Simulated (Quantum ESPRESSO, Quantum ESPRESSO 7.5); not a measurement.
## 1T-PtSe2, 2 layers, AA stacking, stepped through the field along the normal

What law, if any, do the results for 1T-PtSe2, 2 layers, AA stacking follow against the field along the normal?

Program: Quantum ESPRESSO 7.5. Level of theory: plane-wave DFT, PBE, GBRV ultrasoft pseudopotentials (geometry by pw.x at PBE-D3(BJ), GBRV ultrasoft). Results are calculated unless marked as measured.

## Step 1: Starting point

The cell holds 6 atoms: 4 Se and 2 Pt. Cell: a = 3.750 Å, b = 3.750 Å, c = 24.735 Å, α = 90.0°, β = 90.0°, γ = 120.0°. It derives from PtSe2. Vacuum lies along c.

Set-up: Cell and atoms are relaxed without a field with a D3(BJ) correction and then held. Sawtooth field with dipole correction, 17 Å of vacuum in the starting cell, Fermi-Dirac smearing of 0.002 Ry; bands along a path at each field.

Members -0.05, 0.1, -0.1, 0.2, -0.2, 0.3 and -0.3 took the same steps and show in the table alone.

## Step 2: Relaxing cell and ions of the reference

What the set-up leaves free in this member is relaxed.

File ref.relax.in:

```
&control
  prefix = 'ref.relax'
  outdir = './out'
  pseudo_dir = './pseudo'
  nstep = 80
  forc_conv_thr = 0.0004
  calculation = 'vc-relax'
  etot_conv_thr = 1e-06
/
&system
  ibrav = 0
  nat = 6
  ntyp = 2
  ecutwfc = 50
  ecutrho = 250
  vdw_corr = 'grimme-d3'
  dftd3_version = 4
  occupations = 'smearing'
  smearing = 'fd'
  degauss = 0.004
/
&electrons
  conv_thr = 1e-09
  mixing_beta = 0.4
  electron_maxstep = 120
  mixing_mode = 'plain'
/
&ions
/
&cell
  cell_dofree = '2Dxy'
  press_conv_thr = 0.3
/
ATOMIC_SPECIES
  Se  78.9710  se_pbe_v1.uspp.F.UPF
  Pt  195.0840  pt_pbe_v1.4.uspp.F.UPF
CELL_PARAMETERS angstrom
  3.75000000000000 0.00000000000000 0.00000000000000
  -1.87500000000000 3.24759526419164 0.00000000000000
  0.00000000000000 0.00000000000000 24.73543559098793
ATOMIC_POSITIONS crystal
  Se  0.666666666700 0.333333333300 0.343636560138
  Pt  0.000000000000 0.000000000000 0.389476015585
  Se  0.333333333300 0.666666666700 0.435315471033
  Se  0.666666666700 0.333333333300 0.564684528967
  Pt  0.000000000000 0.000000000000 0.610523984415
  Se  0.333333333300 0.666666666700 0.656363439862
K_POINTS automatic
  12 12 1 0 0 0
```

Launch:

```console
$ OMP_NUM_THREADS=1 mpirun -n 4 pw.x -nk 4 -in ref.relax.in > ref.relax.out
```

The log of the run:

```text
Program PWSCF v.7.5 starts
[citation notice left out]

     Parallel version (MPI & OpenMP), running on       4 processor cores
     Number of MPI processes:                 4
     Threads/MPI process:                     1

     MPI processes distributed on     1 nodes
[...]
Current dimensions of program PWSCF are:
     Max number of different atomic species (ntypx) = 10
     Max number of k-points (npk) =  40000
     Max angular momentum in pseudopotentials (lmaxx) =  4
     Message from routine setup:
     using ibrav=0 with symmetry is DISCOURAGED, use correct ibrav instead

     K-points division:     npool     =       4
     Subspace diagonalization in iterative solution of the eigenvalue problem:
     a serial algorithm will be used

     G-vector sticks info
     --------------------
     sticks:   dense  smooth     PW     G-vecs:    dense   smooth      PW
     Sum         859     685    199               135529    96931   15517

     Using Slab Decomposition

     bravais-lattice index     =            0
     lattice parameter (alat)  =       7.0865  a.u.
     unit-cell volume          =    2032.8687 (a.u.)^3
     number of atoms/cell      =            6
     number of atomic types    =            2
     number of electrons       =        56.00
     number of Kohn-Sham states=           34
     kinetic-energy cutoff     =      50.0000  Ry
     charge density cutoff     =     250.0000  Ry
     scf convergence threshold =      1.0E-09
     mixing beta               =       0.4000
     number of iterations used =            8  plain     mixing
     energy convergence thresh.=      1.0E-06
     force convergence thresh. =      4.0E-04
     press convergence thresh. =      3.0E-01
     Exchange-correlation=  SLA  PW   PBX  PBC
                           (   1   4   3   4   0   0   0)
     nstep                     =           80

     celldm(1)=   7.086473  celldm(2)=   0.000000  celldm(3)=   0.000000
     celldm(4)=   0.000000  celldm(5)=   0.000000  celldm(6)=   0.000000

     crystal axes: (cart. coord. in units of alat)
               a(1) = (   1.000000   0.000000   0.000000 )
               a(2) = (  -0.500000   0.866025   0.000000 )
               a(3) = (   0.000000   0.000000   6.596116 )

     reciprocal axes: (cart. coord. in units 2 pi/alat)
               b(1) = (  1.000000  0.577350 -0.000000 )
               b(2) = (  0.000000  1.154701  0.000000 )
               b(3) = (  0.000000 -0.000000  0.151604 )

     PseudoPot. # 1 for Se read from file:
     ./pseudo/se_pbe_v1.uspp.F.UPF
     Pseudo is Ultrasoft + core correction, Zval =  6.0
     Generated by new atomic code, or converted to UPF format
     Using radial grid of  877 points,  6 beta functions with:
                l(1) =   0
                l(2) =   0
                l(3) =   1
                l(4) =   1
                l(5) =   2
                l(6) =   2
     Q(r) pseudized with  8 coefficients,  rinner =    1.300   1.300   1.300
                                                       1.300   1.300

     PseudoPot. # 2 for Pt read from file:
     ./pseudo/pt_pbe_v1.4.uspp.F.UPF
     Pseudo is Ultrasoft + core correction, Zval = 16.0
     Generated by new atomic code, or converted to UPF format
     Using radial grid of  985 points,  6 beta functions with:
                l(1) =   0
                l(2) =   0
                l(3) =   1
                l(4) =   1
                l(5) =   2
                l(6) =   2
     Q(r) pseudized with  8 coefficients,  rinner =    1.300   1.300   1.300
                                                       1.300   1.300

     atomic species   valence    mass     pseudopotential
     Se                6.00    78.97100     Se( 1.00)
     Pt               16.00   195.08400     Pt( 1.00)

     12 Sym. Ops., with inversion, found

   Cartesian axes

     site n.     atom                  positions (alat units)
         1        Se     tau(   1) = (   0.5000000   0.2886751   2.2666667  )
         2        Pt     tau(   2) = (   0.0000000   0.0000000   2.5690290  )
         3        Se     tau(   3) = (  -0.0000000   0.5773503   2.8713914  )
         4        Se     tau(   4) = (   0.5000000   0.2886751   3.7247247  )
         5        Pt     tau(   5) = (   0.0000000   0.0000000   4.0270871  )
         6        Se     tau(   6) = (  -0.0000000   0.5773503   4.3294495  )

     --------------------------------------------
     DFT-D3 Dispersion Correction (3-body terms):
     --------------------------------------------
       Reference C6 values for interpolation:

         atom   Coordination number   C6
         Se         0.000           427.35
         Se         0.990           427.57
         Se         1.981           421.05
         Pt         0.000           782.29
         Pt         1.919           692.72
         Pt         6.667           673.75

       Values used:

         atom   Coordination number  R0_AB[au]  C6      C8
         Se         3.897            3.332    421.05  29958.36
         Pt         6.070            3.168    673.75  70061.90
         Se         3.969            3.332    421.05  29958.36
         Se         3.969            3.332    421.05  29958.36
         Pt         6.070            3.168    673.75  70061.90
         Se         3.897            3.332    421.05  29958.36

         Molecular C6 ( Ry / a.u.^6 ) =     17931.24

     number of k points=    19  Fermi-Dirac smearing, width (Ry)=  0.0040
                       cart. coord. in units 2pi/alat
        k(    1) = (   0.0000000   0.0000000   0.0000000), wk =   0.0138889
        k(    2) = (   0.0000000   0.0962250   0.0000000), wk =   0.0833333
        k(    3) = (   0.0000000   0.1924501   0.0000000), wk =   0.0833333
        k(    4) = (   0.0000000   0.2886751   0.0000000), wk =   0.0833333
        k(    5) = (   0.0000000   0.3849002   0.0000000), wk =   0.0833333
        k(    6) = (   0.0000000   0.4811252   0.0000000), wk =   0.0833333
        k(    7) = (   0.0000000  -0.5773503   0.0000000), wk =   0.0416667
        k(    8) = (   0.0833333   0.1443376   0.0000000), wk =   0.0833333
        k(    9) = (   0.0833333   0.2405626   0.0000000), wk =   0.1666667
        k(   10) = (   0.0833333   0.3367877   0.0000000), wk =   0.1666667
[...]
k(   19) = (   0.3333333   0.5773503   0.0000000), wk =   0.0277778

     Dense  grid:   135529 G-vectors     FFT dimensions: (  36,  36, 240)

     Smooth grid:    96931 G-vectors     FFT dimensions: (  32,  32, 216)

     Estimated max dynamical RAM per process >     249.10 MB

[...]
estimated scf accuracy    <       0.00078365 Ry

[...]
iteration #  9     ecut=    50.00 Ry     beta= 0.40
[...]
negative rho (up, down):  3.542E-01 0.000E+00

[...]
End of self-consistent calculation

[...]
the Fermi energy is     1.3942 ev

!    total energy              =    -596.11769676 Ry
     estimated scf accuracy    <          3.8E-10 Ry
     smearing contrib. (-TS)   =      -0.00003498 Ry
     internal energy E=F+TS    =    -596.11766179 Ry

     The total energy is F=E-TS. E is the sum of the following terms:
     one-electron contribution =   -2655.84985119 Ry
     hartree contribution      =    1338.98056828 Ry
     xc contribution           =    -232.53653273 Ry
     ewald contribution        =     953.43707214 Ry
     DFT-D3 Dispersion         =      -0.14891828 Ry

     convergence has been achieved in   9 iterations

     negative rho (up, down):  3.542E-01 0.000E+00

     Forces acting on atoms (cartesian axes, Ry/au):

     atom    1 type  1   force =    -0.00000000   -0.00000000   -0.02087220
     atom    2 type  2   force =     0.00000000    0.00000000    0.00277395
     atom    3 type  1   force =     0.00000000    0.00000000    0.02505025
     atom    4 type  1   force =     0.00000000    0.00000000   -0.02505025
     atom    5 type  2   force =    -0.00000000   -0.00000000   -0.00277395
     atom    6 type  1   force =     0.00000000    0.00000000    0.02087220

     Total force =     0.046279     Total SCF correction =     0.000137

     Computing stress (Cartesian axis) and pressure

     negative rho (up, down):  3.542E-01 0.000E+00
          total   stress  (Ry/bohr**3)                   (kbar)     P=        0.37
  -0.00002916  -0.00000000  -0.00000000           -4.29       -0.00       -0.00
   0.00000000  -0.00002916  -0.00000000            0.00       -4.29       -0.00
   0.00000000   0.00000000   0.00006577            0.00        0.00        9.68

     Energy error            =      1.4E-02 Ry
     Gradient error          =      2.5E-02 Ry/Bohr
     Cell gradient error     =      4.3E+00 kbar

     number of scf cycles    =   3
     number of bfgs steps    =   2

     enthalpy           old  =    -596.1037213271 Ry
     enthalpy           new  =    -596.1176967610 Ry

     CASE: enthalpy          _new < enthalpy          _old

     new trust radius        =       0.0695598336 bohr
     new conv_thr            =       0.0000000006 Ry

     new unit-cell volume =   2086.53091 a.u.^3 (   309.19198 Ang^3 )
     density =      3.79191 g/cm^3

CELL_PARAMETERS (angstrom)
   3.799172507   0.000000000   0.000000000
  -1.899586254   3.290179905   0.000000000
   0.000000000   0.000000000  24.735435591

ATOMIC_POSITIONS (crystal)
Se               0.6666666667        0.3333333333        0.3386947801
Pt               0.0000000000        0.0000000000        0.3898987479
Se               0.3333333333        0.6666666667        0.4405563576
Se               0.6666666667        0.3333333333        0.5594436424
Pt              -0.0000000000       -0.0000000000        0.6101012521
Se               0.3333333333        0.6666666667        0.6613052199

[...]
NEW-OLD atomic charge density approx. for the potential
     New effective cutoffs (rho, wfc):  248.54   49.96

     negative rho (up, down):  3.535E-01 0.000E+00

     total cpu time spent up to now is      162.0 secs

     per-process dynamical memory:   144.1 Mb

[...]
!    total energy              =    -596.12151376 Ry
[...]
Total force =     0.015016     Total SCF correction =     0.000037
[...]
number of bfgs steps    =   3
[...]
new trust radius        =       0.0402181737 bohr
[...]
!    total energy              =    -596.12311982 Ry
[...]
Total force =     0.005686     Total SCF correction =     0.000026
[...]
number of bfgs steps    =   4
[...]
new trust radius        =       0.0442399911 bohr
[...]
!    total energy              =    -596.12500379 Ry
[...]
Total force =     0.008280     Total SCF correction =     0.000014
[...]
number of bfgs steps    =   5
[...]
new trust radius        =       0.0663599866 bohr
[...]
!    total energy              =    -596.13018372 Ry
[...]
Total force =     0.010262     Total SCF correction =     0.000059
[...]
number of bfgs steps    =  19
[...]
new trust radius        =       0.0106167849 bohr
[...]
Self-consistent Calculation

     iteration #  1     ecut=    50.00 Ry     beta= 0.40
     Davidson diagonalization with overlap
     ethr =  1.00E-06,  avg # of iterations =  4.0

     Threshold (ethr) on eigenvalues was too large:
     Diagonalizing with lowered threshold

     Davidson diagonalization with overlap
     ethr =  2.59E-08,  avg # of iterations =  4.8

     negative rho (up, down):  3.441E-01 0.000E+00

     total cpu time spent up to now is     1039.1 secs

     total energy              =    -596.13030897 Ry
     estimated scf accuracy    <       0.00001503 Ry

[...]
iteration #  8     ecut=    50.00 Ry     beta= 0.40
[...]
negative rho (up, down):  3.441E-01 0.000E+00

[...]
End of self-consistent calculation

          k = 0.0000 0.0000 0.0000 ( 11979 PWs)   bands (ev):

   -52.0390 -52.0390 -52.0390 -52.0390 -51.9682 -51.9682 -13.7016 -13.2317
   -11.8588 -11.2427  -4.9461  -4.4905  -4.4905  -4.4498  -4.4498  -3.9210
    -2.1756  -2.1756  -2.1547  -2.1547  -0.8710  -0.4510  -0.2980   0.3883
     0.3883   0.6958   0.6958   1.3658   3.3218   3.3218   3.8431   3.8431
     5.3449   5.5792

          k = 0.0000 0.0965 0.0000 ( 12009 PWs)   bands (ev):

   -52.0398 -52.0398 -52.0392 -52.0392 -51.9681 -51.9681 -13.6276 -13.1587
   -11.8502 -11.2640  -4.9181  -4.4972  -4.4485  -4.4351  -4.4008  -3.8352
    -2.2985  -2.2512  -2.2431  -2.2051  -0.9448  -0.7882  -0.3006   0.3241
     0.3895   0.6031   0.7050   1.6153   2.9054   3.1918   3.3596   3.7607
     5.5856   5.8054

          k = 0.0000 0.1929 0.0000 ( 12062 PWs)   bands (ev):

   -52.0418 -52.0418 -52.0397 -52.0397 -51.9678 -51.9678 -13.4142 -12.9501
   -11.8265 -11.3247  -4.8877  -4.4724  -4.3362  -4.3014  -4.2693  -3.6680
    -2.7333  -2.5963  -2.3821  -2.3117  -1.3502  -1.2529  -0.1198   0.2832
     0.3063   0.5423   0.6524   1.2772   2.4620   2.7819   2.9650   3.6021
     6.0275   6.1371

          k = 0.0000 0.2894 0.0000 ( 12118 PWs)   bands (ev):

   -52.0446 -52.0446 -52.0404 -52.0404 -51.9674 -51.9674 -13.0896 -12.6396
   -11.7936 -11.4153  -4.8819  -4.4254  -4.2000  -4.1045  -4.0157  -3.8074
    -3.3020  -2.9286  -2.4632  -2.3637  -1.6117  -1.5030  -0.2186  -0.0388
     0.0172   0.2809   0.3918   0.9077   1.8659   2.8550   2.9714   3.5451
     6.0083   6.4699

          k = 0.0000 0.3859 0.0000 ( 12132 PWs)   bands (ev):

   -52.0473 -52.0473 -52.0411 -52.0411 -51.9670 -51.9670 -12.7085 -12.2919
   -11.7583 -11.5217  -5.0346  -4.6673  -4.2655  -4.1065  -3.9789  -3.7006
    -3.3667  -2.7825  -2.3665  -2.2469  -1.7306  -1.5322  -0.9994  -0.4925
    -0.4583  -0.2884  -0.0883   0.6550   2.1184   2.8753   3.0670   3.6184
     5.8524   6.0349

          k = 0.0000 0.4824 0.0000 ( 12146 PWs)   bands (ev):

   -52.0494 -52.0494 -52.0416 -52.0416 -51.9667 -51.9667 -12.3627 -12.0102
   -11.7322 -11.6226  -5.4472  -5.1854  -4.1227  -4.0775  -3.9269  -3.3747
    -3.1071  -2.6588  -2.0555  -1.9317  -1.7846  -1.4948  -1.3804  -1.2272
    -1.0165  -0.7556  -0.6585   0.2142   2.5585   2.9308   3.1935   3.7198
     5.6679   5.9048

[...]
-3.1462  -2.8234  -2.7353  -2.4625  -1.7116
[key lines of the parts left out:]
total energy              =    -596.13031398 Ry
the Fermi energy is     1.7467 ev
convergence has been achieved in  11 iterations
```

Elapsed: 22 min, on 4 MPI ranks of Arm Neoverse V1, shared host; peak memory 1.1 GiB; 88 min of CPU time.

Step by step (22 of 26):

```
step  energy less that of the first step (eV)  largest force (eV/Å)  volume (Å³)
   1                                   0.0000                2.1477       301.24
   2                                  -0.3856                1.3443       305.75
   3                                  -0.5758                0.6441       308.81
   5                                  -0.6496                0.0799       307.71
   6                                  -0.6752                0.1371       304.73
   7                                  -0.7002                0.1755       300.28
   8                                  -0.7124                0.1177       295.58
   9                                  -0.7135                0.0681       295.28
  11                                  -0.7145                0.0673       295.47
  12                                  -0.7150                0.0820       295.56
  13                                  -0.7161                0.0975       295.69
  14                                  -0.7177                0.1148       295.85
  15                                  -0.7202                0.1343       296.08
  16                                  -0.7239                0.1565       296.41
  18                                  -0.7364                0.1994       297.61
  19                                  -0.7435                0.1916       298.78
  20                                  -0.7457                0.1428       299.53
  21                                  -0.7474                0.0826       299.70
  22                                  -0.7481                0.0562       299.54
  24                                  -0.7487                0.0011       299.06
  25                                  -0.7487                0.0006       299.06
  26                                  -0.7484                0.0007       299.06
```

```
cell as run  before  after  change
      a (Å)   3.750  3.736  -0.4 %
      b (Å)   3.750  3.736  -0.4 %
```

The atoms that moved most (Å, along periodic axes as changes of fractional coordinates times the final cell, across vacuum about the mean position):

```
atom     dx     dy      dz  length
 Se3  0.000  0.000   0.410   0.410
 Se4  0.000  0.000  -0.410   0.410
 Pt5  0.000  0.000  -0.256   0.256
 Pt2  0.000  0.000   0.256   0.256
 Se1  0.000  0.000   0.071   0.071
 Se6  0.000  0.000  -0.071   0.071
```

The relaxed structure:

```xyz
6
Lattice="3.7364 0.0000 0.0000 -1.8682 3.2358 0.0000 0.0000 0.0000 24.7354" Properties=species:S:1:pos:R:3
Se    1.8682    1.0786    8.5707
Pt    0.0000    0.0000    9.8901
Se    0.0000    2.1572   11.1774
Se    1.8682    1.0786   13.5580
Pt    0.0000    0.0000   14.8454
Se    0.0000    2.1572   16.1647
```

 The last row is no step: it is a fresh SCF in the final cell with a new plane-wave basis, +0 meV from the row before.

Read from the output:

- free energy: -8110.7671 eV
- energy at zero smearing: -8110.7649 eV
- Fermi energy: 1.745 eV

[end of part 1 of 4]

[Logs are printed without paths, hosts, clocks, repeated set-up lines and the standing remarks that a program may print on its own settings, such as how far it seeks lower states.]

[Hosts, paths, dates, database ids (printed as entryN), source tags and the programs' standing remarks are cut or masked in the printed files.]

[Maps of the electrostatic potential energy from the unnamed code leave out the sawtooth potential of an applied field or a dipole correction, so their vacuum need not be flat; planar profiles and work functions include it.]
